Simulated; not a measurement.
# What other settings do to the phonons of GaSb (model cell, started as NiAs type)

Which inputs matter for the phonons of GaSb (model cell, started as NiAs type), and which break the run?

Calculated with an electronic-structure code; DFT r2SCAN, scalar-relativistic, plane waves, PAW; PAW set soft_1.

The structure was built from a prototype and need not be the compound's stable phase.

### Step 1. The structure

Symmetry: P6_3/mmc, No. 194, hexagonal system. The conventional cell has a = 3.964 Å, b = 3.964 Å, c = 7.009 Å, α = 90.00°, β = 90.00°, γ = 120.00°. Nearest to Ga lie 6 Sb at 2.88 Å. Sb has 6 Ga at 2.88 Å nearest. Farther neighbours are not listed.

### Step 2. Modes at Γ

The cell comes from relaxations at this level that are not shown. The zone centre comes first: it holds the modes that light can see, as far as symmetry allows. No field response is asked, since the mesh shows no gap.

input.yaml reads:

```yaml
crystal:
  lattice:
    - [3.9636075947, -2.9062e-06, 0.0]
    - [-1.9818012805, 3.4325863207, 0.0]
    - [0.0, 0.0, 7.009069616]
  atoms:
    - { symbol: Ga, position: [0.0, 0.0, 0.0] }
    - { symbol: Ga, position: [0.0, 0.0, 0.5] }
    - { symbol: Sb, position: [0.3333333333, 0.6666666667, 0.25] }
    - { symbol: Sb, position: [0.6666666667, 0.3333333333, 0.75] }
kpoints:
  mp_grid: { grid: [12, 12, 6] }
hamiltonian:
  xc: r2scan
  pseudopotentials: { kind: paw, paw: { folder: soft_1 } }
scf:
  occupations: { method: methfessel_paxton, width: 0.2 }
output:
  eigenvalues: true
phonons:
  method: dfpt
```

Run with:

```bash
dft run input.yaml --threads 4 --pin off --max-ram 10240MiB --backend cpu --events-out ev --progress --plain --runs-dir out
```

Numbers of over 12 decimals in the logs are rounded to 6 here.

The log of the run:

```text
Engine: dft, aarch64-unknown-linux-gnu
Pseudopotentials: kind: paw
Pseudopotential: Ga, paw, valence charge 13, recommended cutoff 500 eV (meta_gga), soft_1/Ga.paw
Pseudopotential: Sb, paw, valence charge 15, recommended cutoff 500 eV (meta_gga), soft_1/Sb.paw
Functional definition: r2SCAN
  parameter k0 = 0.174
  parameter k1 = 0.065
  parameter a1 = 4.9479
  exchange = r2scan_x(k0 = k0, k1 = k1, a1 = a1)
  correlation = r2scan_c
Crystal: 4 atoms, lattice volume = 95.361 Å³
Basis set: ecut = 500 eV, 2419 PW (Γ), exchange–correlation on 150×150×270 points (125 copies of the dense FFT grid, shifted against one another)
Bands: 34, of which v1, the nominal top of the filled ones, is band 28 counted from 1 (27 counted from 0)
Symmetry: 24 space group operations
k-points: 242 of 864 (irreducible under 2 space group operations, time reversal used)
Non-local potential: Ga, projectors of the file, l = 0: 2, l = 1: 2, l = 2: 3, l = 3: 1
Non-local potential: Sb, projectors of the file, l = 0: 2, l = 1: 2, l = 2: 2, l = 3: 1
PAW form: soft (Blöchl's): semilocal exchange-correlation on the pseudo side does not see the compensation charge
PAW frozen core: Ga, regenerated for the run's functional (the file was generated under x = pbe(κ = 0.804, μ = 0.219515), c = pbe(β = 0.066725))
PAW frozen core: Sb, regenerated for the run's functional (the file was generated under x = pbe(κ = 0.804, μ = 0.219515), c = pbe(β = 0.066725))
PAW one-centre angular grid: Ga, 590 points (default); XC on 160 Gauss nodes
PAW one-centre angular grid: Sb, 590 points (default); XC on 160 Gauss nodes
Initial density: superposition of atomic densities (chi_scale 0.1, normalization cell, long waves kept (reshape's long-wave potential 0.00 eV rms))
Initial wavefunctions: pseudopotential atomic-orbital guess
Functional: x = r2scan, c = r2scan; τ floored in thin density (d = 2e-4 eV/Å³)
iter 1 solved again at ethr=9.70e-4 eV; its pass at ethr=3.10e-3 eV (dr2=5.43e-1 eV) is discarded
SCF iter   1: F=—  HF=-20578.540919 eV  |F-HF|=—  |Δ(HF+E_count)|=         —  Δρ=3.04e-2  dr2=5.47e-1  dr2_τ=2.98e-3  ethr=9.70e-4  ⟨swp⟩=1.0  Hψ=42960  notcnv=0
preconditioner: auto → Kerker (q_TF=auto, 2.497 Å⁻¹)  [metal: Δε(μ)=0.023 eV  Ē_g=14.558 eV  σ=0.200 eV  W_gap=0.10  n_scr=22 (ndim 8)  ℏωp=22.8 eV  f_vac=0.000  D(μ)=2.16/eV (n_scr^D=10)]
SCF iter   2: F=—  HF=-20578.580795 eV  |F-HF|=—  |Δ(HF+E_count)|=   3.99e-2  S|Δr|=    0.00e0  Δρ=1.74e-2  dr2=1.86e-1  dr2_τ=1.39e-3  ethr=9.70e-4  ⟨swp⟩=3.0  Hψ=13832  notcnv=0
SCF iter   3: F=—  HF=-20578.592760 eV  |F-HF|=—  |Δ(HF+E_count)|=   1.20e-2  S|Δr|=    0.00e0  Δρ=5.62e-3  dr2=2.88e-2  dr2_τ=2.60e-4  ethr=3.33e-4  ⟨swp⟩=2.0  Hψ=14014  notcnv=0
SCF iter   4: F=—  HF=-20578.577200 eV  |F-HF|=—  |Δ(HF+E_count)|=   1.56e-2  S|Δr|=    0.00e0  Δρ=1.89e-3  dr2=4.43e-3  dr2_τ=2.42e-5  ethr=5.14e-5  ⟨swp⟩=2.0  Hψ=12569  notcnv=0
SCF iter   5: F=—  HF=-20578.578817 eV  |F-HF|=—  |Δ(HF+E_count)|=   1.62e-3  S|Δr|=    0.00e0  Δρ=6.66e-4  dr2=8.27e-4  dr2_τ=5.11e-6  ethr=7.91e-6  ⟨swp⟩=2.0  Hψ=12600  notcnv=0
SCF iter   6: F=—  HF=-20578.578908 eV  |F-HF|=—  |Δ(HF+E_count)|=   9.07e-5  S|Δr|=    0.00e0  Δρ=2.47e-4  dr2=7.98e-5  dr2_τ=4.54e-7  ethr=1.48e-6  ⟨swp⟩=3.0  Hψ=12679  notcnv=0
SCF iter   7: F=—  HF=-20578.578940 eV  |F-HF|=—  |Δ(HF+E_count)|=   3.22e-5  S|Δr|=    0.00e0  Δρ=6.81e-5  dr2=5.90e-6  dr2_τ=4.00e-8  ethr=1.43e-7  ⟨swp⟩=2.0  Hψ=12581  notcnv=0
SCF iter   8: F=—  HF=-20578.578943 eV  |F-HF|=—  |Δ(HF+E_count)|=   3.08e-6  S|Δr|=    0.00e0  Δρ=1.22e-5  dr2=1.23e-7  dr2_τ=1.55e-9  ethr=1.05e-8  ⟨swp⟩=2.0  Hψ=14533  notcnv=0
SCF iter   9: F=—  HF=-20578.578942 eV  |F-HF|=—  |Δ(HF+E_count)|=   1.28e-6  S|Δr|=    0.00e0  Δρ=3.06e-6  dr2=1.11e-8  dr2_τ=4.56e-11  ethr=2.19e-10  ⟨swp⟩=2.0  Hψ=12683  notcnv=0
SCF iter  10: F=—  HF=-20578.578942 eV  |F-HF|=—  |Δ(HF+E_count)|=   7.68e-9  S|Δr|=    0.00e0  Δρ=6.89e-7  dr2=2.67e-10  dr2_τ=1.43e-11  ethr=1.98e-11  ⟨swp⟩=2.0  Hψ=11877  notcnv=0
SCF iter  11: F=—  HF=-20578.578942 eV  |F-HF|=—  |Δ(HF+E_count)|=  5.82e-11  S|Δr|=    0.00e0  Δρ=1.41e-7  dr2=2.43e-11  dr2_τ=1.37e-13  ethr=1.00e-12  ⟨swp⟩=2.8  Hψ=15866  notcnv=0
SCF iter  12: F=-20578.578942 eV  HF=-20578.578942 eV  |F-HF|=3.64e-12  |Δ(HF+E_count)|=  2.18e-11  S|Δr|=    0.00e0  Δρ=6.34e-8  dr2=5.40e-12  dr2_τ=2.00e-14  ethr=1.00e-12  ⟨swp⟩=6.2  Hψ=35921  notcnv=0
SCF 1 converged in 12 iterations: F = -20578.578942 eV  dr2 = 5.40e-12
  greatest PAW one-centre occupation: 0.995 electrons in one spin orbital (limit 2), on the Sb atom at site 3 (counted from 0), in its partial waves of l = 2
DFPT response loops at Γ: preconditioner auto → Kerker (q_TF=auto, 2.497 Å⁻¹) (partly filled bands, converged f_vac=0.000); β = 1.00, the filter's whole step (`scf.mixing.beta` (0.50) is not read by the response loops under this deck's `scf.mixing.preconditioner`; to damp them name `kerker` or `kerker_dos`, under which they read `scf.mixing.beta`, and type it under 1.00, their step now; both keys bind the ground state too); Broyden in place of MSR1
SCF converged after 12 iterations
Stability not checked: this state was not tested for a lower state beside it, because cold or Methfessel-Paxton smearing, or corrected tetrahedra, fill the levels in a way that the test cannot read (fill_not_monotonic; see scf.lower_state_search)
Free energy (F): -20578.578942 eV
Harris-Foulkes:  -20578.578942 eV  (|F-HF|=3.64e-12)
Internal energy: -20578.577524 eV  (E = F + TS)
E sigma→0 (E₀):  -20578.578587 eV
Entropy (-TS):   -0.001417 eV (-0.354 meV/atom)
Fermi energy:    9.980544 eV
Step filling:    the computed levels leave a gap of 0.0261 eV = 0.1 smearing widths at the electron count; against every level under it full and every level over it empty, smearing changes F+E_penalty+E_count by +0.018 meV and its σ→0 estimate by +0.372 meV
--- Per-component energies (eV) ---
  E_band       = -419.072372
  E_kinetic    = 545.178998
  E_local      = -5725.146157  (includes V_loc(G=0)·N_el)
  E_nonlocal   = 592.277090
  E_hartree    = 3011.839493
  E_xc         = -295.735968
  E_vxc        = -305.348087  (∫ρ·V_xc dr)
  E_paw        = -13138.383085  (= ΣΔE_a)
  E_vpaw       = -1567.245316  (= ΣTr[D̂ρ^β])
  E_aug_tail   = 0.000156  (compensation charges beyond the density's cutoff)
  E_vtau       = 17.532000  (kinetic-family band-sum trace: ∫τ·v_τ [+ j·A + Jᵃ·Aᵃ] dr)
  E_ewald      = -5568.314035
  E_core_change = -0.294017  (= ΣΔE_core)
  E_smearing   = -0.001417  (= −TS)
  E_closure    = -0.000000  (closes the sum)
  Σ components = -20578.578942   (vs F -20578.578942, Δ=0.00e0)
--- Band table (eV; the first three rows and the last of 242) ---
  k-point 0: bands = [... 24 lower, 9.8160, 10.2491, 10.2491, 10.9224, 10.9224, 13.5255, 14.0742, 14.0742, ... 2 higher]
  k-point 1: bands = [... 24 lower, 10.2964, 10.2964, 10.8849, 10.8849, 10.9307, 13.3808, 14.0326, 14.0326, ... 2 higher]
  k-point 2: bands = [... 24 lower, 10.4263, 10.4263, 10.7723, 10.7723, 11.8491, 13.0078, 14.0091, 14.0091, ... 2 higher]
  k-point 241: bands = [... 24 lower, 6.2593, 6.2593, 8.4479, 8.4479, 10.9924, 10.9924, 12.8545, 12.8545, ... 2 higher]
--- Phonons (Γ-DFPT): 4 representative perturbations + reference, on 242 of 864 k-points (Σ response iterations 31) ---
  k mesh reduced under 2 symmetry operations, with k and −k counted as one. Each operation leaves every solved perturbation unchanged. A smaller set is not considered because the functional reads the kinetic-energy density
  ASR residual: 1.189e-4 → 0.000e0 eV/Å²; symmetrization residual: 1.718e-4 eV/Å²
  ASR residual per site (eV/Å²): 1.19e-4 1.19e-4 3.32e-5 3.32e-5
  Γ frequencies (cm⁻¹): 0.00 0.00 0.00 76.45 76.45 88.87 88.87 98.59 105.46 117.77 117.77 126.56
  non-analytic LO–TO correction: not included (Born effective charges unavailable; polar crystals: no LO–TO splitting at Γ)
```

Wall time 6.8 min (4 threads of Arm Neoverse V2, shared host); peak memory 4.1 GiB; 27 min of CPU time.

In the SCF lines HF is the Harris–Foulkes energy and dr2 the Hartree energy of the density residual, in eV; the loop may stop once dr2 is under the threshold and the program's other checks hold. Hψ counts applications of the Hamiltonian.

Numbers from this step:

```
volume per atom                                         : 23.84 Å³
gap on the k-mesh                                       : 0 eV
sum-rule residual before enforcement                    : 1.19e-4 eV/Å²
point group                                             : 6/mmm
highest optical mode at the zone centre (no LO-TO term) : 126.6 cm⁻¹
lowest optical zone-centre mode                         : 76.45 cm⁻¹
```

Patterns of degenerate modes are one choice out of their space. The modes at Γ (shares of kinetic energy by element, %):

| mode | frequency (cm⁻¹) | symmetry | Ga % | Sb % |
| --- | --- | --- | --- | --- |
| 1 | 0.0 | acoustic | 36 | 64 |
| 2 | 0.0 | acoustic | 36 | 64 |
| 3 | 0.0 | acoustic | 36 | 64 |
| 4 | 76.5 | E2g | 0 | 100 |
| 5 | 76.5 | E2g | 0 | 100 |
| 6 | 88.9 | E2u | 100 | 0 |
| 7 | 88.9 | E2u | 100 | 0 |
| 8 | 98.6 | A2u | 64 | 36 |
| 9 | 105.5 | B1g | 0 | 100 |
| 10 | 117.8 | E1u | 64 | 36 |
| 11 | 117.8 | E1u | 64 | 36 |
| 12 | 126.6 | B2u | 100 | 0 |

Displacements in mode 4 (76.5 cm⁻¹), the largest set to 1:
```
Ga1  0.00  0.00  0.00
Ga2  0.00  0.00  0.00
Sb3 -0.70  1.00  0.00
Sb4  0.70 -1.00  0.00
```

Displacements in mode 11 (117.8 cm⁻¹), the largest set to 1:
```
Ga1  0.00  1.00  0.00
Ga2  0.00  1.00  0.00
Sb3  0.00 -0.57  0.00
Sb4  0.00 -0.57  0.00
```

Before it was imposed, the acoustic sum rule was missed by 1.2e-4 eV/Å². Small misses are needed for a sound result but don't prove that mesh and cutoff are converged. The lowest optical mode is real, 76.5 cm⁻¹.

### Step 3. Phonons on a q mesh

The mesh has a single point along some directions, so zone-edge points there are not solved. Linear response on a 2×2×1 q mesh gives force constants as far as a supercell of that size would.

Changes to input.yaml since step 2:

```diff
@@ -21 +21,9 @@
   method: dfpt
+  qmesh: [2, 2, 1]
+  temperatures: { t_max: 1000, t_step: 50 }
+  qpath:
+    path:
+      - [[0.0, 0.0, 0.0], [0.5, 0.0, 0.0], [0.33333333, 0.33333333, 0.0], [0.0, 0.0, 0.0], [0.0, 0.0, 0.5], [0.5, 0.0, 0.5], [0.33333333, 0.33333333, 0.5], [0.0, 0.0, 0.5]]
+      - [[0.5, 0.0, 0.5], [0.5, 0.0, 0.0]]
+      - [[0.33333333, 0.33333333, 0.5], [0.33333333, 0.33333333, 0.0]]
+    npoints: 10
```

The log of the run:

```text
[...]
Crystal: 4 atoms, lattice volume = 95.361 Å³
Basis set: ecut = 500 eV, 2419 PW (Γ), exchange–correlation on 150×150×270 points (125 copies of the dense FFT grid, shifted against one another)
Bands: 34, of which v1, the nominal top of the filled ones, is band 28 counted from 1 (27 counted from 0)
Symmetry: 24 space group operations
k-points: 242 of 864 (irreducible under 2 space group operations, time reversal used)
[...]
SCF iter  12: F=-20578.578942 eV  HF=-20578.578942 eV  |F-HF|=3.64e-12  |Δ(HF+E_count)|=  2.18e-11  S|Δr|=    0.00e0  Δρ=6.34e-8  dr2=5.40e-12  dr2_τ=2.00e-14  ethr=1.00e-12  ⟨swp⟩=6.2  Hψ=35921  notcnv=0
SCF 1 converged in 12 iterations: F = -20578.578942 eV  dr2 = 5.40e-12
[...]
phonons: the bands overlap, so this run is a metal and interpolates without the dipole-dipole term. If the crystal is really an insulator or semiconductor, its LO-TO splitting is missing
[...]
NSCF: frozen V_eff on 76 k-points
WARN: eigensolver did not converge in 3 slots of this pass, the one above among them; of largest residual over every band (k=1): 1 band(s) unlocked (lowest unlocked band 33, counted from 0; max residual 2.41e-5 eV among the unlocked bands, 2.41e-5 eV over every band); of lowest unlocked band (k=1): band 33
[...]
SCF converged after 12 iterations
[...]
Free energy (F): -20578.578942 eV
[...]
Internal energy: -20578.577524 eV  (E = F + TS)
E sigma→0 (E₀):  -20578.578587 eV
Entropy (-TS):   -0.001417 eV (-0.354 meV/atom)
Fermi energy:    9.980544 eV
[...]
--- Band table (eV; the first three rows and the last of 242) ---
  k-point 0: bands = [... 24 lower, 9.8160, 10.2491, 10.2491, 10.9224, 10.9224, 13.5255, 14.0742, 14.0742, ... 2 higher]
  k-point 1: bands = [... 24 lower, 10.2964, 10.2964, 10.8849, 10.8849, 10.9307, 13.3808, 14.0326, 14.0326, ... 2 higher]
  k-point 2: bands = [... 24 lower, 10.4263, 10.4263, 10.7723, 10.7723, 11.8491, 13.0078, 14.0091, 14.0091, ... 2 higher]
  k-point 241: bands = [... 24 lower, 6.2593, 6.2593, 8.4479, 8.4479, 10.9924, 10.9924, 12.8545, 12.8545, ... 2 higher]
[...]
ASR residual: 1.189e-4 → 0.000e0 eV/Å²; symmetrization residual: 1.718e-4 eV/Å²
  ASR residual per site (eV/Å²): 1.19e-4 1.19e-4 3.32e-5 3.32e-5
[...]
--- Phonons (arbitrary-q DFPT): 2 irreducible q on the 2×2×1 mesh ---
  q = [0.0000, 0.0000, 0.0000] (star 1, of the zone-centre solve; hermiticity 5.36e-5, symmetrization 5.23e-5): -0.00 0.00 0.00 76.45 76.45 88.87 88.87 98.59 105.46 117.77 117.77 126.56
  q = [0.0000, -0.5000, 0.0000] (star 3, 6 solved perturbations in 1878 linear systems a pass and spin channel, the states on 436 of 864 k-point pairs; hermiticity 3.39e-5, symmetrization 3.31e-8): 31.62 41.06 58.89 77.02 83.49 90.87 107.33 112.61 128.12 134.11 138.83 148.90
  sum rule: each row above includes the acoustic sum rule's correction from the zone centre's row sums; it moved no ω² by more than (0.68 cm⁻¹)²
  mesh force constants: q→R imaginary residual 2.00e-17; ASR residual 1.189e-4 → 0.000e0 eV/Å²; symmetrization residual 7.550e-15 eV/Å²
  interpolated dispersion: 93 rows × 12 modes
  density of states and harmonic sums: on the 18×18×9 q-mesh, interpolated from the force constants of a 2×2×1 supercell (no non-analytic term)
  largest difference from the sums on the solved wave vectors: F 1.75e-1 eV, S 2.40e-4 and C_V 6.45e-5 eV/K
  zero-point energy: 0.069424 eV/cell   skipped modes (ω ≤ 0): 3   left out of the sums: 8.57e-5 of the cell's modes: C_V's classical limit lies that fraction below 3 k_B per atom; for a crystal, a wire or a layer, F and S can be off by more, and a phonons.interpolated_qmesh denser along its periods is the remedy for the sampling
```

Wall time 20 min (4 threads); peak memory 5.2 GiB.

This step gave:

```
lowest mode on the q mesh (acoustic modes at Γ apart)         : 31.62 cm⁻¹
highest frequency at a solved wavevector (no LO-TO term at Γ) : 148.9 cm⁻¹
```

Frequencies (cm⁻¹) solved at each irreducible wavevector; negative means imaginary. Frequencies by wavevector, by row:

| q in reciprocal lattice units | star | mode 1 | mode 2 | mode 3 | mode 4 | mode 10 | mode 11 | mode 12 |
| --- | --- | --- | --- | --- | --- | --- | --- | --- |
| 0 0 0 | 1 | 0 | 0 | 0 | 76.5 | 117.8 | 117.8 | 126.6 |
| 0 -0.5 0 | 3 | 31.6 | 41.1 | 58.9 | 77 | 134.1 | 138.8 | 148.9 |

Symmetry leaves 2 wavevectors to solve. The lowest mode among them, the acoustic zeros apart, lies at q = (0, -0.5, 0) and is real, 31.6 cm⁻¹.

### Step 4. Test: a key typed from memory

The change under test: a key typed from memory. Against the base run the input also has no q mesh and a cap on SCF iterations.

This step: DFT r2SCAN, scalar-relativistic, plane waves, PAW.

input.yaml, the sections that differ from step 3:

```yaml
scf:
  occupations: { method: methfessel_paxton, width: 0.2 }
  max_iter: 90
phonons:
  method: dfpt
  dielectrics: [2, 2, 2]
# crystal, kpoints, hamiltonian, output: as in step 3
```

The log of the run:

```text
Error: YAML parse error: error: line 23 column 3: unknown field `dielectrics`, expected one of method, supercell, amplitude, qpath, qmesh, interpolated_qmesh, qpoints, eigenvectors, temperatures, dr2_threshold, exx_dynamical_matrix_threshold, symmetry_images, mixed_precision, dielectric, raman, dynamical_quadrupoles, non_analytic_term, field_mesh, carrier_screening, isolated, response_accuracy, lo_to_directions, rigi [...]
  --> <input>:23:3
   |
21 | phonons:
22 |   method: dfpt
23 |   dielectrics: [2, 2, 2]
   |   ^ unknown field `dielectrics`, expected one of method, supercell, amplitude, qpath, qmesh, interpolated_qmesh, qpoints, eigenvectors, temperatures, dr2_threshold, exx_dynamical_matrix_threshold, symmetry_images, mixed_precision, dielectric, raman, dynamical_quadrupoles, non_analytic_term, field_mesh, carrier_screening, isolated, response_accuracy, lo_to_directions, rigid_motions, displaced_sites, displacement_patterns, masses, electron_phonon_deformation_potentials, third_order, lattice_thermal_conductivity, electrical_resistivity, superconductivity, electron_phonon_force_constants, electron_occupations, carrier_mobility, self_consistent, thermal_expansion, commensurate_couplings
```

Wall time 0.02 s (4 threads); peak memory 0.023 GiB.

The input was rejected at the start.

The program's message: “Error: YAML parse error: error: line 23 column 3: unknown field `dielectrics`, expected one of method, supercell, amplitude, qpath, qmesh, interpolated_qmesh, qpoints, eigenvectors, temperatures, dr2_ …”

A key was misspelt on purpose.

(Part 1 of 2 ends here.)

[Logs are printed without paths, hosts, clocks, repeated set-up lines and the standing remarks that a program may print on its own settings, such as how far it seeks lower states.]

[Hosts, paths, dates, database ids (printed as entryN), source tags and the programs' standing remarks are cut or masked in the printed files.]
